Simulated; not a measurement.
# 2H-MoS2 on Zr(0001): work function and capacitance, part 3 of 6

How does 2H-MoS2 on Zr(0001) act as a gate dielectric or work-function layer?

Plane-wave DFT, LDA, built-in PAW.

So far, work function, upper face (eV): step 2 (the bare metal) 4.42; step 3 (7 atoms, units 1) 5.01.

## 7. Field on, atoms free, 7 atoms, units 1, field 0.1 V/Å

This step: plane-wave DFT, LDA, built-in PAW.

Now the atoms may follow the field. A weak field makes forces of meV/Å to tens of meV/Å, so the force tolerance is set well below the usual one.

input.yaml reads:

```yaml
crystal:
  lattice:
    - [3.18, 0.0, 0.0]
    - [-1.59, 2.753960784, 0.0]
    - [0.0, 0.0, 32.177613874]
  atoms:
    - { symbol: Zr, position: [0.3333333333, 0.6666666667, 0.2796975573] }
    - { symbol: Zr, position: [0.0, 0.0, 0.3606546285] }
    - { symbol: Zr, position: [0.3333333333, 0.6666666667, 0.4392052746] }
    - { symbol: Zr, position: [0.0, 0.0, 0.5188207929] }
    - { symbol: S, position: [0.3333333333, 0.6666666667, 0.5729653897] }
    - { symbol: Mo, position: [0.0, 1.0, 0.6243210215] }
    - { symbol: S, position: [0.3333333333, 0.6666666667, 0.6711950154] }
kpoints:
  mp_grid: { grid: [12, 12, 1] }
hamiltonian:
  xc: lda
scf:
  occupations: { method: fermi_dirac, width: 0.1 }
  convergence: { dr2_threshold: 1.0e-10 }
efield:
  axis: 3
  dipole_correction: true
  ramp_position: 0.97
  ramp_width: 0.06
  amplitude: 0.1
relax:
  f_tol: 0.001
  max_steps: 60
  constraints: [{ sites: [0, 1] }]
output:
  write_potential: true
  write_density: true
  volumetric_format: npy
```

On the command line:

```bash
dft run input.yaml --threads 4 --pin off --max-ram 8192MiB --backend cpu --events-out ev --progress --plain --runs-dir out
```

Numbers of over 12 decimals in the logs are rounded to 6 here.

Output:

```text
[...]
Crystal: 7 atoms, lattice volume = 281.799 Å³
Basis set: ecut = 420 eV, 5519 PW (Γ)
Bands: 45, of which v1, the nominal top of the filled ones, is band 37 counted from 1 (36 counted from 0)
Symmetry: 6 space group operations
[...]
k-points: 19 of 144 (time reversal used)
[...]
SCF iter   1: F=—  HF=-22900.202243 eV  |F-HF|=—  |Δ(HF+E_count)|=         —  Δρ=6.36e-2  dr2=2.23e2  ethr=3.10e-3  p=0.075 e·Å  D=4.84e-2 V/Å  ΔV_dip=-1.56 eV  dr2_dipole=2.91e1  V_vac-E_F(+/−)=8.40/7.00 eV  ⟨swp⟩=8.9  Hψ=4039  notcnv=0
[...]
SCF iter  14: F=-22894.215098 eV  HF=-22894.215098 eV  |F-HF|=6.55e-11  |Δ(HF+E_count)|=  3.46e-10  Δρ=6.65e-8  dr2=2.75e-11  ethr=1.00e-12  p=0.050 e·Å  D=3.23e-2 V/Å  ΔV_dip=-1.04 eV  dr2_dipole=4.67e-14  V_vac-E_F(+/−)=5.80/3.88 eV  ⟨swp⟩=8.1  Hψ=4627  notcnv=0
SCF 1 converged in 14 iterations: F = -22894.215098 eV  dr2 = 2.75e-11
[...]
relax step   1: F+E_penalty+E_count = -22894.21509765 eV  Δ(F+E_penalty+E_count) = +0.000e0 eV  max|allowed force component| = 1.086e-2 eV/Å  Δτ_max = 0.0000 Å  (14 SCF iters, accepted)
[...]
SCF iter   8: F=-22894.215105 eV  HF=-22894.215105 eV  |F-HF|=1.31e-10  |Δ(HF+E_count)|=  1.89e-10  Δρ=8.64e-8  dr2=6.73e-11  ethr=1.00e-12  p=0.050 e·Å  D=3.23e-2 V/Å  ΔV_dip=-1.04 eV  dr2_dipole=2.11e-13  V_vac-E_F(+/−)=5.80/3.88 eV  ⟨swp⟩=8.5  Hψ=5110  notcnv=0
SCF 2 converged in 8 iterations: F = -22894.215105 eV  dr2 = 6.73e-11
relax step   2: F+E_penalty+E_count = -22894.21510457 eV  Δ(F+E_penalty+E_count) = -6.920e-6 eV  max|allowed force component| = 3.245e-3 eV/Å  Δτ_max = 0.0050 Å  (8 SCF iters, accepted)
SCF iter   1: F=—  HF=-22894.215130 eV  |F-HF|=—  |Δ(HF+E_count)|=         —  Δρ=1.11e-4  dr2=1.87e-4  ethr=2.29e-6  p=0.050 e·Å  D=3.23e-2 V/Å  ΔV_dip=-1.04 eV  dr2_dipole=1.07e-5  V_vac-E_F(+/−)=5.80/3.88 eV  ⟨swp⟩=2.0  Hψ=1466  notcnv=0
[...]
SCF iter   8: F=-22894.215108 eV  HF=-22894.215108 eV  |F-HF|=5.82e-11  |Δ(HF+E_count)|=  2.18e-11  Δρ=4.24e-8  dr2=1.81e-11  ethr=1.00e-12  p=0.050 e·Å  D=3.23e-2 V/Å  ΔV_dip=-1.04 eV  dr2_dipole=4.51e-12  V_vac-E_F(+/−)=5.80/3.88 eV  ⟨swp⟩=7.4  Hψ=4349  notcnv=0
SCF 3 converged in 8 iterations: F = -22894.215108 eV  dr2 = 1.81e-11
relax step   3: F+E_penalty+E_count = -22894.21510841 eV  Δ(F+E_penalty+E_count) = -3.836e-6 eV  max|allowed force component| = 9.314e-4 eV/Å  Δτ_max = 0.0019 Å  (8 SCF iters, accepted)
[...]
SCF converged after 8 iterations
Free energy (F): -22894.215108 eV
[...]
Internal energy: -22893.986829 eV  (E = F + TS)
E sigma→0 (E₀):  -22894.100969 eV
Entropy (-TS):   -0.228279 eV (-32.611 meV/atom)
Fermi energy:    4.329615 eV
Dipole field:    D = 0.032311 V/Å  (p = 0.050319 e·Å, saw-weighted, corrected)
Work function:   not extracted (applied field tilts the vacuum); planar V_es + V_field profile in the machine report
[...]
--- Forces (eV/Å), atoms counted from 1 ---
  atom   1  Zr     0.00000000     0.00000000     0.69090684
  atom   2  Zr    -0.00000000    -0.00000000    -0.69075530
  atom   3  Zr     0.00000000     0.00000000    -0.00010614
  atom   4  Zr     0.00000000    -0.00000000    -0.00061384
  atom   5  S     -0.00000000    -0.00000000     0.00093139
  atom   6  Mo     0.00000000    -0.00000000    -0.00009265
  atom   7  S      0.00000000    -0.00000000    -0.00019496
  max |Σ_I F_I| component: 7.53e-5 eV/Å
--- Band table (eV; the first three rows and the last of 19) ---
  k-point 0: bands = [... 33 lower, 3.8366, 3.8366, 4.2355, 4.6162, 5.1056, 5.2016, 5.2016, 5.2086, ... 4 higher]
  k-point 1: bands = [... 33 lower, 3.9245, 4.0302, 4.2168, 4.5527, 4.8133, 4.8973, 5.2292, 5.2836, ... 4 higher]
  k-point 2: bands = [... 33 lower, 3.8191, 3.9953, 4.1000, 4.2394, 4.4201, 4.6104, 4.9659, 5.2312, ... 4 higher]
  k-point 18: bands = [... 33 lower, 3.3063, 3.6356, 3.8627, 4.4171, 4.4465, 4.4609, 4.5101, 4.6168, ... 4 higher]
--- Relaxed structure (3 steps of the walk, 3 accepted, 0 SCFs on fresh bases) ---
  F+E_penalty+E_count = -22894.21510841 eV   max|allowed force component| = 9.314e-4 eV/Å
  atoms:
    - { symbol: Zr, position: [0.333333, 0.666667, 0.279698] }
    - { symbol: Zr, position: [1.0573552618554981e-17, -5.135725556199064e-17, 0.360655] }
    - { symbol: Zr, position: [0.333333, 0.666667, 0.439246] }
    - { symbol: Zr, position: [1.0679897768319428e-17, -5.135725556199066e-17, 0.518915] }
    - { symbol: S, position: [0.333333, 0.666667, 0.573059] }
    - { symbol: Mo, position: [0.0, 1.0, 0.624401] }
    - { symbol: S, position: [0.333333, 0.666667, 0.671292] }
```

It took 39 s on 4 threads of Arm Neoverse N1, shared host; peak memory 0.66 GiB.

No atom moved by 0.005 Å in the relaxation.

Numbers from this step:

```yaml
energy_at_zero_smearing: -22894.1010 eV
dipole_along_the_normal: 0.05032 e·Å
```

The relaxation took 3 steps and lowered the energy by 1.1e-5 eV; the largest force on the free atoms ends at 9.3e-4 eV/Å.

The dipole is 0.0503 e·Å.

## 8. Relaxing in the field, 7 atoms, units 1, field -0.1 V/Å

The opposite sign, again from the field-free geometry; the difference of the two cancels what relaxes without a field.

Changes to input.yaml since step 7:

```diff
@@ -25,3 +25,3 @@
   ramp_width: 0.06
-  amplitude: 0.1
+  amplitude: -0.1
 relax:
```

Output:

```text
[...]
Crystal: 7 atoms, lattice volume = 281.799 Å³
Basis set: ecut = 420 eV, 5519 PW (Γ)
Bands: 45, of which v1, the nominal top of the filled ones, is band 37 counted from 1 (36 counted from 0)
Symmetry: 6 space group operations
[...]
k-points: 19 of 144 (time reversal used)
[...]
SCF iter   1: F=—  HF=-22900.231954 eV  |F-HF|=—  |Δ(HF+E_count)|=         —  Δρ=6.35e-2  dr2=2.22e2  ethr=3.10e-3  p=-0.075 e·Å  D=-4.84e-2 V/Å  ΔV_dip=1.56 eV  dr2_dipole=2.88e1  V_vac-E_F(+/−)=6.93/8.19 eV  ⟨swp⟩=8.9  Hψ=4031  notcnv=0
[...]
SCF iter  14: F=-22894.220517 eV  HF=-22894.220517 eV  |F-HF|=3.27e-11  |Δ(HF+E_count)|=  2.15e-10  Δρ=1.11e-7  dr2=7.48e-11  ethr=1.00e-12  p=-0.104 e·Å  D=-6.70e-2 V/Å  ΔV_dip=2.16 eV  dr2_dipole=1.88e-13  V_vac-E_F(+/−)=4.30/4.96 eV  ⟨swp⟩=6.9  Hψ=5670  notcnv=0
SCF 1 converged in 14 iterations: F = -22894.220517 eV  dr2 = 7.48e-11
[...]
relax step   1: F+E_penalty+E_count = -22894.22051682 eV  Δ(F+E_penalty+E_count) = +0.000e0 eV  max|allowed force component| = 6.050e-3 eV/Å  Δτ_max = 0.0000 Å  (14 SCF iters, accepted)
[...]
SCF iter   8: F=-22894.220522 eV  HF=-22894.220522 eV  |F-HF|=2.55e-11  |Δ(HF+E_count)|=  1.82e-10  Δρ=8.10e-8  dr2=4.83e-11  ethr=1.00e-12  p=-0.104 e·Å  D=-6.70e-2 V/Å  ΔV_dip=2.16 eV  dr2_dipole=6.08e-12  V_vac-E_F(+/−)=4.30/4.96 eV  ⟨swp⟩=6.4  Hψ=5139  notcnv=0
SCF 2 converged in 8 iterations: F = -22894.220522 eV  dr2 = 4.83e-11
relax step   2: F+E_penalty+E_count = -22894.22052210 eV  Δ(F+E_penalty+E_count) = -5.280e-6 eV  max|allowed force component| = 3.241e-3 eV/Å  Δτ_max = 0.0040 Å  (8 SCF iters, accepted)
SCF iter   1: F=—  HF=-22894.220537 eV  |F-HF|=—  |Δ(HF+E_count)|=         —  Δρ=7.30e-5  dr2=7.67e-5  ethr=1.13e-6  p=-0.104 e·Å  D=-6.70e-2 V/Å  ΔV_dip=2.16 eV  dr2_dipole=3.27e-6  V_vac-E_F(+/−)=4.30/4.96 eV  ⟨swp⟩=2.0  Hψ=1454  notcnv=0
[...]
SCF iter   7: F=-22894.220524 eV  HF=-22894.220524 eV  |F-HF|=1.82e-11  |Δ(HF+E_count)|=  1.82e-11  Δρ=5.40e-8  dr2=1.76e-11  ethr=1.00e-12  p=-0.104 e·Å  D=-6.70e-2 V/Å  ΔV_dip=2.16 eV  dr2_dipole=2.59e-12  V_vac-E_F(+/−)=4.30/4.96 eV  ⟨swp⟩=8.3  Hψ=4699  notcnv=0
SCF 3 converged in 7 iterations: F = -22894.220524 eV  dr2 = 1.76e-11
relax step   3: F+E_penalty+E_count = -22894.22052373 eV  Δ(F+E_penalty+E_count) = -1.628e-6 eV  max|allowed force component| = 4.722e-4 eV/Å  Δτ_max = 0.0014 Å  (7 SCF iters, accepted)
[...]
SCF converged after 7 iterations
Free energy (F): -22894.220524 eV
[...]
Internal energy: -22893.991895 eV  (E = F + TS)
E sigma→0 (E₀):  -22894.106209 eV
Entropy (-TS):   -0.228628 eV (-32.661 meV/atom)
Fermi energy:    4.481793 eV
Dipole field:    D = -0.067035 V/Å  (p = -0.104395 e·Å, saw-weighted, corrected)
Work function:   not extracted (applied field tilts the vacuum); planar V_es + V_field profile in the machine report
[...]
--- Forces (eV/Å), atoms counted from 1 ---
  atom   1  Zr     0.00000000     0.00000000     0.68949224
  atom   2  Zr    -0.00000000    -0.00000000    -0.68920244
  atom   3  Zr    -0.00000000     0.00000000    -0.00042937
  atom   4  Zr     0.00000000    -0.00000000     0.00032701
  atom   5  S      0.00000000    -0.00000000    -0.00016383
  atom   6  Mo     0.00000000    -0.00000000     0.00047218
  atom   7  S      0.00000000    -0.00000000    -0.00043571
  max |Σ_I F_I| component: 6.01e-5 eV/Å
--- Band table (eV; the first three rows and the last of 19) ---
  k-point 0: bands = [... 33 lower, 3.9846, 3.9846, 4.4164, 4.7681, 5.2599, 5.3535, 5.3535, 5.3707, ... 4 higher]
  k-point 1: bands = [... 33 lower, 4.0722, 4.1796, 4.3908, 4.7032, 4.9763, 5.0489, 5.3804, 5.4366, ... 4 higher]
  k-point 2: bands = [... 33 lower, 3.9720, 4.1488, 4.2472, 4.3982, 4.5720, 4.7699, 5.1166, 5.3832, ... 4 higher]
  k-point 18: bands = [... 33 lower, 3.4581, 3.7876, 4.0145, 4.5694, 4.5968, 4.6071, 4.6594, 4.7665, ... 4 higher]
--- Relaxed structure (3 steps of the walk, 3 accepted, 0 SCFs on fresh bases) ---
  F+E_penalty+E_count = -22894.22052373 eV   max|allowed force component| = 4.722e-4 eV/Å
  atoms:
    - { symbol: Zr, position: [0.333333, 0.666667, 0.279698] }
    - { symbol: Zr, position: [1.0573552618554981e-17, -5.135725556199064e-17, 0.360655] }
    - { symbol: Zr, position: [0.333333, 0.666667, 0.439250] }
    - { symbol: Zr, position: [1.066133047211682e-17, -5.1357255561990646e-17, 0.518899] }
    - { symbol: S, position: [0.333333, 0.666667, 0.573033] }
    - { symbol: Mo, position: [0.0, 1.0, 0.624407] }
    - { symbol: S, position: [0.333333, 0.666667, 0.671277] }
```

Elapsed: 36 s, on 4 threads; peak memory 0.66 GiB.

Hardly anything moved in the relaxation; the energy changed by under 0.2 meV an atom.

Numbers from this step:

| Item | Value |
| --- | --- |
| energy at zero smearing | -22894.1062 eV |
| dipole along the normal | -0.1044 e·Å |

The relaxation took 3 steps and lowered the energy by 6.9e-6 eV; the largest force on the free atoms ends at 4.7e-4 eV/Å.

The dipole is -0.104 e·Å.

## 9. Response with the atoms relaxed, 7 atoms, units 1

This step: plane-wave DFT, LDA, built-in PAW; a film on a metal in a field, atoms relaxed.

The two relaxed runs give the static response.

Numbers from this step:

| Quantity | Value |
| --- | --- |
| equivalent conductor thickness p/(ε₀AE) | 15.98 Å |
| vacuum-equivalent thickness | -0.9958 Å |

Local field over the applied field, running mean. From the potentials at -0.1 and 0.1 V/Å; running mean over 2.605 and then 6.263 Å. The local field over applied field by z:

```csv
z (Å),local field over applied field
5,0.721
6,0.600
7,0.438
8,0.282
9,0.139
10,0.0370
11,-0.00309
12,-0.00161
13,0.00151
14,0.00158
15,-0.00267
16,-3.0e-4
17,0.00424
18,0.0114
19,0.0407
20,0.120
21,0.255
22,0.408
23,0.563
24,0.714
25,0.852
26,0.937
```

From the metal's top layer to the film's top atom it is 4.9 Å, gap included. Seen from far outside, the potential is that of a bare conductor whose surface lies 1.00 Å over the top atom: the vacuum-equivalent thickness, -1.00 Å.

(Part 3 of 6 ends here.)

[Logs are printed without paths, hosts, clocks, repeated set-up lines and the standing remarks that a program may print on its own settings, such as how far it seeks lower states.]

[Hosts, paths, dates, database ids (printed as entryN), source tags and the programs' standing remarks are cut or masked in the printed files.]

[Maps of the electrostatic potential energy from the program leave out the sawtooth potential of an applied field or a dipole correction, so their vacuum need not be flat; planar profiles and work functions include it.]
